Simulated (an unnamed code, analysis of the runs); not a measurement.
# Scatterers in a linear Sb chain, part 3 of 5

Aim: how strongly do single defects scatter electrons in this chain?

unnamed code; DFT PBE, plane waves, PAW; relaxation of a chain's period (the session's first sound run).

So far. Step 3 (Bands of the perfect wire): At the computed energy nearest the Fermi level there are 3 channels a spin, and the thermal average gives 3.00 G₀. Step 4 (Relaxation of the scattering region, 12 atoms, spin …): The largest force component on a free atom ends at 0.003 eV/Å, under the limit of 0.03. The first Nb ends nearest to Sb at 2.64 Å and Sb at 2.76 Å; its sphere holds +1.63 μB. 1 atom of the wire itself, hydrogen apart, moved by over 0.45 Å, up to 0.91 Å.

## Step 5: Transmission, 12 atoms, spin collinear

This step: DFT PBE, plane waves, PAW; transmission of a junction in a chain (unnamed code).

The cell is now read as a scatterer between two semi-infinite leads, named by two sites one period apart. The scattering states in its self-consistent potential are matched to the leads' states at each energy. One point across is taken, as for a wire in vacuum.

The input, input.yaml:

```yaml
crystal:
  lattice:
    - [7.5, 0.0, 0.0]
    - [0.0, 7.5, 0.0]
    - [0.0, 0.0, 33.7310313884]
  atoms:
    - { symbol: Sb, position: [0.5, 0.5, 0.0] }
    - { symbol: Sb, position: [0.5, 0.5, 0.081109861] }
    - { symbol: Sb, position: [0.5, 0.5, 0.162219723] }
    - { symbol: Sb, position: [0.5, 0.5, 0.243329584] }
    - { symbol: Sb, position: [0.5, 0.5, 0.3515466054], spin: -0.36 }
    - { symbol: Nb, position: [0.5, 0.5, 0.4297767225], spin: 1.63 }
    - { symbol: Sb, position: [0.5, 0.5, 0.511642039], spin: -0.22 }
    - { symbol: Sb, position: [0.5, 0.5, 0.5896694779], spin: 0.1 }
    - { symbol: Nb, position: [0.5, 0.5, 0.668890139], spin: -2.0 }
    - { symbol: Sb, position: [0.5, 0.5, 0.756670416] }
    - { symbol: Sb, position: [0.5, 0.5, 0.837780277] }
    - { symbol: Sb, position: [0.5, 0.5, 0.918890139] }
magnetization:
  spin_polarized: true
kpoints:
  mp_grid: { grid: [1, 1, 4] }
scf:
  occupations: { method: fermi_dirac, width: 0.05 }
hamiltonian:
  xc: pbe
output:
  transmission:
    e_range: [-2, 2]
    de: 0.035
    kmesh: [1, 1]
    reduced_basis: true
    leads: [[11, 0]]
  dos: { projected: true, e_range: [-4, 3] }
  write_potential: true
  write_density: true
  volumetric_format: npy
  elf: true
```

The run is started by

```console
$ dft run input.yaml --threads 4 --pin off --max-ram 8192MiB --backend cpu --events-out ev --progress --plain --runs-dir out
```

Numbers of over 12 decimals in the logs are rounded to 6 here.

Log:

```text
[...]
Crystal: 12 atoms, lattice volume = 1897.371 Å³
Basis set: ecut = 420 eV, 37105 PW (Γ)
Bands: 109, of which v1, the nominal top of the filled ones, is band 88 counted from 1 (87 counted from 0)
Symmetry: 8 space group operations
[...]
k-points: 3 of 4 (time reversal used)
[...]
Starting moments: Σ|m| = 4.31 μB on 5 of 12 sites
[...]
SCF iter   1: F=—  HF=-73928.008839 eV  |F-HF|=—  |Δ(HF+E_count)|=         —  Δρ=7.75e-3 (↑7.75e-3 ↓7.49e-3)  dr2=2.37e1  dr2_m=5.77e-2  M=-0.788 μB ∫|m|=4.024 μB  β_m=0.30  ethr=3.10e-3  ⟨swp⟩=6.8  Hψ=2565  notcnv=0  defer=2
[...]
SCF iter  22: F=-73928.496477 eV  HF=-73928.496477 eV  |F-HF|=1.78e-8  |Δ(HF+E_count)|=  6.26e-10  Δρ=3.10e-7 (↑1.61e-7 ↓3.10e-7)  dr2=1.94e-8  dr2_m=2.77e-10  M=-2.083 μB ∫|m|=9.682 μB  ethr=2.94e-11  ⟨swp⟩=11.0  Hψ=2212  notcnv=0
SCF 1 converged in 22 iterations: F = -73928.496477 eV  dr2 = 1.94e-8
[...]
transmission: 86 of 516 steps passed
transmission: 129 of 516 steps passed
[...]
transmission: 516 of 516 steps passed
Symmetry: 4 space group operations
[...]
SCF iter   4: F=—  HF=-73928.496279 eV  |F-HF|=—  |Δ(HF+E_count)|=   1.46e-2  Δρ=7.37e-5 (↑7.37e-5 ↓7.17e-5)  dr2=1.15e-3  dr2_m=3.72e-5  M=-2.070 μB ∫|m|=9.683 μB  ethr=5.68e-7  ⟨swp⟩=1.0  Hψ=2061  notcnv=0
an SCF along what the orbitals of the run's state read of its open shells (or to have them read: on a GPU, or by another smearing), with 4 of the crystal's symmetry operations given up, reached no lower state that the run goes on to. This is no proof of a minimum
[...]
SCF iter   3: F=—  HF=-73928.480379 eV  |F-HF|=—  |Δ(HF+E_count)|=    1.28e0  Δρ=2.94e-4 (↑2.49e-4 ↓2.94e-4)  dr2=3.31e-2  dr2_m=3.85e-4  M=-2.046 μB ∫|m|=9.639 μB  ethr=5.68e-7  ⟨swp⟩=1.0  Hψ=2628  notcnv=0
[...]
WARN: The output density's exchange-correlation potential varies sharply where the density is thin. Do not read a vacuum level from v_tot or v_xc, or from such a field of the output density. On a cell that repeats whose density bears no net charge and no dipole along the vacuum's axis use v_es (v_loc + v_h of the components); under efield.dipole_correction with no amplitude use v_es + v_field, which holds any externa [...]
SCF converged after 22 iterations
Magnetization: -2.0833 μB (86.9583 up, 89.0417 down)
Absolute magnetization: 9.7052 μB (∫|ρ↑−ρ↓|, with the PAW one-centre terms)
[...]
Per-site moments (μB) at R_I (Å): [(-0.071145, 1.128567), (0.054834, 1.128567), (-0.082694, 1.128567), (0.123079, 1.128567), (-0.354083, 1.088498), (1.618686, 1.088498), (-0.222081, 1.085678), (0.104475, 1.085678), (-2.033397, 1.102280), (0.076217, 1.128567), (-0.076959, 1.128567), (0.038277, 1.128567)]
Free energy (F): -73928.496477 eV
[...]
Internal energy: -73928.367299 eV  (E = F + TS)
E sigma→0 (E₀):  -73928.431888 eV
Entropy (-TS):   -0.129179 eV (-10.765 meV/atom)
Fermi energy:    -1.996544 eV
[...]
--- Band table (eV; the first three rows and the last of 6) ---
  k-point 0 ↑: bands = [... 84 lower, -2.2924, -2.2924, -2.2422, -1.8853, -1.7978, -1.7978, -1.5081, -1.5081, ... 17 higher]
  k-point 1 ↑: bands = [... 84 lower, -2.3099, -2.3099, -2.1296, -1.8853, -1.7558, -1.7558, -1.5551, -1.5551, ... 17 higher]
  k-point 2 ↑: bands = [... 84 lower, -2.3273, -2.3195, -2.0021, -1.8853, -1.6677, -1.6677, -1.6475, -1.6475, ... 17 higher]
  k-point 2 ↓: bands = [... 84 lower, -2.3686, -2.2787, -2.0900, -2.0366, -2.0366, -1.9923, -1.6502, -1.6502, ... 17 higher]
--- Transmission ---
  basis      : 497 plane waves across, 43 finite elements along
  points     : 1, standing for a mesh of 1 x 1
[...]
crystal 0  : Sb1, at the sites [11, 0], period 2.7359 Å, over 19.15 Å; its Hamiltonian steps by up to 220.1 meV: too much for a lead, lay more layers or, if its atoms are ordered, name the step of that order
[...]
filled         : 30.1 meV under the level at which it is neutral
    channels       : 3.000000e0 up, 3.000000e0 down
[...]
junction   : crystal 0 to crystal 0, 0.67 to 31.67 Å
    transmission   : 1.527991e-1 up, 2.076468e-1 down
    error estimate : 2.213092e-5 up, 3.377961e-5 down from the reduction of the transverse basis, at the most 1.273695e-3 at -0.740000 eV
    conductance    : 2.5140e13 S/m² at 300 K (2.5159e13 on every other energy)
    error estimate : 0.1 % from the energy spacing and 0.0 % from band edges of the leads and from resonances (wavevectors taken as independent; lower de), 0.0 % from the reduction of the transverse basis, 8.8 % from the steps of its leads' Hamiltonians or their offsets (lay more layers), 1.5 % from the distance to neutral
    resistance     : 3.7305e-2 Ω µm² beyond half of each lead's own
```

Elapsed: 2.4 min, on 4 threads of AMD EPYC 9R45, shared host; peak memory 4.5 GiB; 8.8 min of CPU time.

This step gave:

- energy at zero smearing: -73928.4319 eV
- total moment: -2.083 μB
- absolute moment: 9.705 μB
- transmission at the energy nearest the Fermi level, spin up: 0.1528
- transmission at the energy nearest the Fermi level, spin down: 0.2076
- channels at the energy nearest the Fermi level, spin up: 3
- channels at the energy nearest the Fermi level, spin down: 3
- step of the lead's Hamiltonian: 220.1 meV
- conductance of the junction: 0.1825 G₀

Table of transmission by energy, zero at the Fermi level:

```tsv
energy (eV)	spin up	spin down
-2.00	0.0255	0.0362
-1.90	0.0280	0.0414
-1.79	0.0317	0.0486
-1.69	0.0370	0.0588
-1.58	0.0445	0.0738
-1.48	0.0784	0.0946
-1.37	0.0727	0.126
-1.23	0.105	0.190
-1.12	0.144	0.257
-1.02	0.200	0.344
-0.92	0.272	0.536
-0.81	0.401	1.41
-0.74	2.09	1.08
-0.70	0.977	1.000
-0.60	0.333	1.41
-0.49	0.242	1.02
-0.39	0.168	0.474
-0.28	0.259	0.257
-0.18	0.176	0.220
-0.07	0.155	0.207
-0.01	0.153	0.208
0.07	0.164	0.212
0.17	0.247	0.217
0.28	0.923	0.212
0.34	1.89	0.204
0.38	1.04	0.200
0.48	0.287	0.188
0.59	0.180	0.184
0.69	0.151	0.188
0.80	0.146	0.201
0.91	0.151	0.225
1.01	0.165	0.264
1.11	0.188	0.322
1.22	0.227	0.395
1.36	0.322	0.480
1.47	0.511	0.533
1.50	0.986	0.552
1.57	0.659	0.592
1.68	1.85	0.659
1.71	2.42	0.682
1.78	1.61	0.730
1.89	0.951	0.755
1.99	0.892	0.443
```

Open channels of the lead against energy, zero at the Fermi level:

```tsv
energy (eV)	spin up	spin down
-2.00	1	1
-1.90	1	1
-1.79	1	1
-1.69	1	3
-1.58	1	3
-1.48	3	3
-1.37	3	3
-1.23	3	3
-1.12	3	3
-1.02	3	3
-0.92	3	3
-0.81	3	3
-0.70	3	3
-0.60	3	3
-0.49	3	3
-0.39	3	3
-0.28	3	3
-0.18	3	3
-0.07	3	3
-0.01	3	3
0.07	3	3
0.17	3	3
0.28	3	3
0.38	3	3
0.48	3	3
0.59	3	3
0.69	3	3
0.80	3	3
0.91	3	3
1.01	3	3
1.11	3	3
1.22	3	3
1.36	3	3
1.47	3	3
1.57	3	3
1.68	3	3
1.78	3	3
1.89	3	3
1.99	3	1
```

Projected DOS an atom over height of the atomic layer and energy from the Fermi level. Layers: Sb Sb Sb Sb Sb Nb Sb Sb Nb Sb Sb Sb (hydrogen named only where alone); broadened by a Gaussian of 0.15 eV, since few k-points sample the long cell.

Values in states/eV, 22 rows by 12 columns, each cell a mean:
```
0.50 1.09 1.13 0.94 0.65 4.82 0.37 0.74 2.87 1.07 0.82 0.59
0.43 0.82 1.71 1.51 0.33 2.51 0.40 0.84 1.30 0.62 1.55 1.57
0.35 0.36 1.10 1.12 0.18 0.45 0.26 0.78 0.77 0.23 0.92 1.27
0.71 0.31 0.32 0.87 0.50 0.11 0.56 0.56 0.22 0.63 0.55 0.22
1.68 0.76 0.56 1.88 1.48 0.92 1.55 1.13 0.80 1.49 1.26 0.16
0.79 0.84 0.40 1.25 1.23 2.67 1.08 0.65 2.66 1.17 0.61 0.67
0.42 1.66 0.43 1.79 1.19 2.63 0.58 0.52 4.40 1.96 0.28 1.80
0.55 1.43 0.47 1.65 1.92 4.68 0.80 0.41 5.42 1.61 0.49 1.51
1.37 0.54 0.88 1.23 3.35 4.57 0.90 1.30 2.47 1.08 0.96 0.57
2.31 0.55 1.65 1.95 3.30 2.69 0.75 1.17 1.50 1.97 1.19 0.80
1.13 1.39 2.40 1.52 1.86 0.85 0.73 0.51 0.74 1.79 2.22 1.27
1.94 2.50 2.63 0.99 0.44 0.96 2.31 2.17 0.61 1.29 2.79 2.22
1.87 1.57 1.04 0.29 0.09 0.82 2.97 2.89 1.03 0.49 1.24 1.59
0.27 0.25 0.22 0.18 0.06 0.13 0.68 0.66 0.32 0.24 0.26 0.26
0.26 0.42 0.59 0.73 0.25 0.06 0.14 0.16 0.10 0.74 0.55 0.36
0.14 0.24 0.33 0.42 0.16 0.04 0.06 0.07 0.06 0.42 0.31 0.20
0.01 0.02 0.02 0.03 0.01 0.01 0.03 0.03 0.01 0.03 0.02 0.02
0.07 0.07 0.06 0.05 0.06 0.17 0.49 0.48 0.11 0.04 0.03 0.06
0.23 0.23 0.20 0.18 0.17 0.43 1.30 1.26 0.33 0.14 0.13 0.19
0.47 0.42 0.32 0.29 0.10 0.19 0.60 0.57 0.31 0.40 0.42 0.47
0.51 0.44 0.33 0.29 0.06 0.08 0.28 0.25 0.30 0.48 0.51 0.53
0.09 0.08 0.06 0.05 0.01 0.02 0.05 0.05 0.06 0.09 0.09 0.09
```
Columns: height of the atomic layer (Å) from 0 to 31.0 (not evenly spaced); rows upwards: energy from the Fermi level (eV) from -3.98 to 1.47.

Site moment by atom:

```tsv
atom	site moment (μB)
Sb1	-0.07
Sb2	0.05
Sb3	-0.08
Sb4	0.12
Sb5	-0.35
Nb6	1.62
Sb7	-0.22
Sb8	0.10
Nb9	-2.03
Sb10	0.08
Sb11	-0.08
Sb12	0.04
```

Spin density in the ca plane at fractional y = 0.500, with atoms of Sb and Nb within 0.2 Å of it.

Ten even steps from '0' (-0.08 e/Å³) to '9' (0.54 e/Å³), each cell a mean:
```
11111111111111111111111111111111111111111111
11111111111111111111111111111111111111111111
11111111111111111111111111111111111111111111
11111111111111111111111111111111111111111111
11111111111111111111111111111111111111111111
11111111111111111000011112221111000111111111
11111111111111110000001124432110000011111111
11111111111111110000001248852110000011111111
11111111111111110000001268873211101111111111
11111111111111111100111488895211101111111111
11111111111111111100111378774211101111111111
11111111111111110000001259963110000011111111
11111111111111110000001235642110000011111111
11111111111111110000001123321111000011111111
11111111111111111100111111111111111111111111
11111111111111111111111111111111111111111111
11111111111111111111111111111111111111111111
11111111111111111111111111111111111111111111
11111111111111111111111111111111111111111111
11111111111111111111111111111111111111111111
```
Columns run along c (16.0 Å, from fractional 0.15 to 0.63 of the cell), rows up along a (7.5 Å). Atoms in or near the plane, at fractional coordinates: Sb at (0.16, 0.50), Sb at (0.24, 0.50), Sb at (0.35, 0.50), Nb at (0.43, 0.50), Sb at (0.51, 0.50), Sb at (0.59, 0.50).

Valence density in the ca plane at fractional y = 0.500, with atoms of Sb and Nb within 0.2 Å of it. It is the smooth field of the valence electrons, not physical close to the nuclei.

Values in e/Å³, 11 rows by 16 columns, each cell a mean:
```
 0  0  0  0  0  0  0  0  0  0  0  0  0  0  0  0
 0  0  0  0  0  0  0  0  0  0  0  0  0  0  0  0
 0  0  0  0  0  0  0  0  0  0  0  0  0  0  0  0
 0  0  0  0  0  0  0  0  0  0  0  0  0  0  0  0
 4  1  1  3  0  0  3  2  1  3  1  1  3  0  3  2
12  1  3 11  0  0  8  5  1  5  1  3 10  1  9  4
 2  0  1  2  0  0  1  1  0  2  0  1  1  0  1  1
 0  0  0  0  0  0  0  0  0  0  0  0  0  0  0  0
 0  0  0  0  0  0  0  0  0  0  0  0  0  0  0  0
 0  0  0  0  0  0  0  0  0  0  0  0  0  0  0  0
 0  0  0  0  0  0  0  0  0  0  0  0  0  0  0  0
```
Columns run along c (16.0 Å, from fractional 0.15 to 0.63 of the cell), rows up along a (7.5 Å). Atoms in or near the plane, at fractional coordinates: Sb at (0.16, 0.50), Sb at (0.24, 0.50), Sb at (0.35, 0.50), Nb at (0.43, 0.50), Sb at (0.51, 0.50), Sb at (0.59, 0.50).

ELF in the ca plane at fractional y = 0.500, with atoms of Sb and Nb within 0.2 Å of it. It is the smooth field of the valence electrons, not physical close to the nuclei.

Ten even steps from '0' (0.00) to '9' (0.80), each cell a mean:
```
00000000000000000000000002210000000000000000
00000000000000000000000123321000000000000000
11111111111000000111111234432111111000011111
23322233443100012333333455554223343211223332
56554445666410025666555567665345666433456665
77766567888621147877777667765467887655577887
66677666677741268766787547754478766666666688
44456654445652487544577459973376544567544457
20135642113563586311356479995364201356420136
00025631001453575100145485386354000256300025
00035642002563575200255487696354100256410025
32346654234662486422466369984365323467532346
55567665556752378655687447863477655666655578
77776667788731258877787556764468887765677888
67665456777520136777666567765456777544567776
44433334554200013444444456654334554322234543
12211122222100001222222345443211222111112221
00000000000000000000001134332100000000000000
00000000000000000000000013320000000000000000
00000000000000000000000001100000000000000000
```
Columns run along c (16.0 Å, from fractional 0.15 to 0.63 of the cell), rows up along a (7.5 Å). Atoms in or near the plane, at fractional coordinates: Sb at (0.16, 0.50), Sb at (0.24, 0.50), Sb at (0.35, 0.50), Nb at (0.43, 0.50), Sb at (0.51, 0.50), Sb at (0.59, 0.50).

By hand: the program gives 2.5140 × 10^13 S/m² over the cell's cross-section of 56.25 Å² = 5.625 × 10^-19 m², so one cell conducts 1.414 × 10^-5 S. Divided by G0 = 2e²/h = 7.748 × 10^-5 S this is 0.183 G0, a resistance of 70.7 kΩ.

The conductance is 0.183 G₀, with 3 spin-up and 3 spin-down channels open in the lead. The lead's Hamiltonian steps by 220.1 meV, which the program calls too much for a lead. The largest term of the program's error estimate is 9 %.

## Step 6: Landauer integrals, 12 atoms

This step: Landauer integrals over the computed T(E), interpolated linearly between its energies (analysis of the runs above).

Conductance and thermopower are moments of T(E) over the thermal window; sliding the window along E stands for a gate that leaves T(E) rigid.

Numbers from this step:

- conductance at 300 K, interpolated from T(E): 0.1827 G₀
- thermopower at 300 K: -2.801 μV/K
- Lorenz number over L0: 1.044
- spin polarisation of the transmission: -15.12 %

T(E) held rigid; rough near sharp steps of T(E). Conductance at 300 K against shift of the leads' level:

shift of the leads' level (eV), conductance at 300 K (G₀) and a bar:
```
     -1.6       0.06 
     -1.4       0.09 #
     -1.2       0.16 ####
     -1.0       0.30 ########
     -0.8       0.93 ##############################
     -0.6       0.86 ###########################
     -0.4       0.33 ##########
     -0.2       0.21 #####
      0.0       0.18 ####
      0.2       0.31 #########
      0.4       0.55 #################
      0.6       0.18 ####
      0.8       0.17 ####
      1.0       0.21 #####
      1.2       0.30 ########
      1.4       0.45 #############
      1.6       0.79 #########################
```

T(E) held rigid; rough near sharp steps of T(E). Table of thermopower at 300 K by shift of the leads' level:

```tsv
shift of the leads' level (eV)	thermopower at 300 K (μV/K)
-1.65	-15.6
-1.55	-19.3
-1.45	-16.0
-1.40	-15.5
-1.30	-20.5
-1.20	-21.5
-1.10	-21.8
-1.05	-23.4
-0.95	-39.0
-0.85	-45.0
-0.75	-7.73
-0.65	12.4
-0.60	1.12
-0.50	40.7
-0.40	50.0
-0.30	3.77
-0.20	10.1
-0.15	8.16
-0.05	1.06
0.05	-8.03
0.15	-34.0
0.20	-57.4
0.30	-31.7
0.40	59.5
0.50	41.1
0.60	11.7
0.65	5.39
0.75	-1.38
0.85	-5.61
0.95	-9.04
1.05	-11.9
1.10	-12.9
1.20	-13.8
1.30	-13.8
1.40	-20.5
1.45	-24.0
1.55	-19.9
1.65	-36.3
```

The two levels move by half the bias each and T(E) is held rigid. The current from the zero-bias T(E) by bias:

```tsv
bias (V)	current from the zero-bias T(E) (μA)
0.000	0
0.100	1.42
0.200	2.89
0.300	4.46
0.400	6.27
0.500	8.62
0.600	11.9
0.700	15.8
0.800	19.5
0.900	22.7
1.000	26.0
1.100	29.8
1.200	33.9
1.300	37.9
1.400	42.2
1.500	47.0
1.600	51.7
1.700	55.6
1.800	58.6
1.900	61.0
2.000	63.1
```

By hand, Mott's formula: S = −(π²k²T/3e) d ln T/dE, and π²k²T/3e = 7.33 μV/K × eV at 300 K. The computed T is 0.362 at -0.075 eV and 0.376 at +0.065 eV (both spins added), so d ln T/dE ≈ 0.264 per eV and S ≈ -1.94 μV/K, against -2.80 from the integrals.

The thermopower is -2.80 μV/K. The Lorenz ratio is 1.04, where the Wiedemann-Franz law gives 1. Moving the level by up to 0.1 eV either way gives -17 to 4.6 μV/K.

[end of part 3 of 5]

[Logs are printed without paths, hosts, clocks, repeated set-up lines and the standing remarks that a program may print on its own settings, such as how far it seeks lower states.]

[Hosts, paths, dates, database ids (printed as entryN), source tags and the programs' standing remarks are cut or masked in the printed files.]
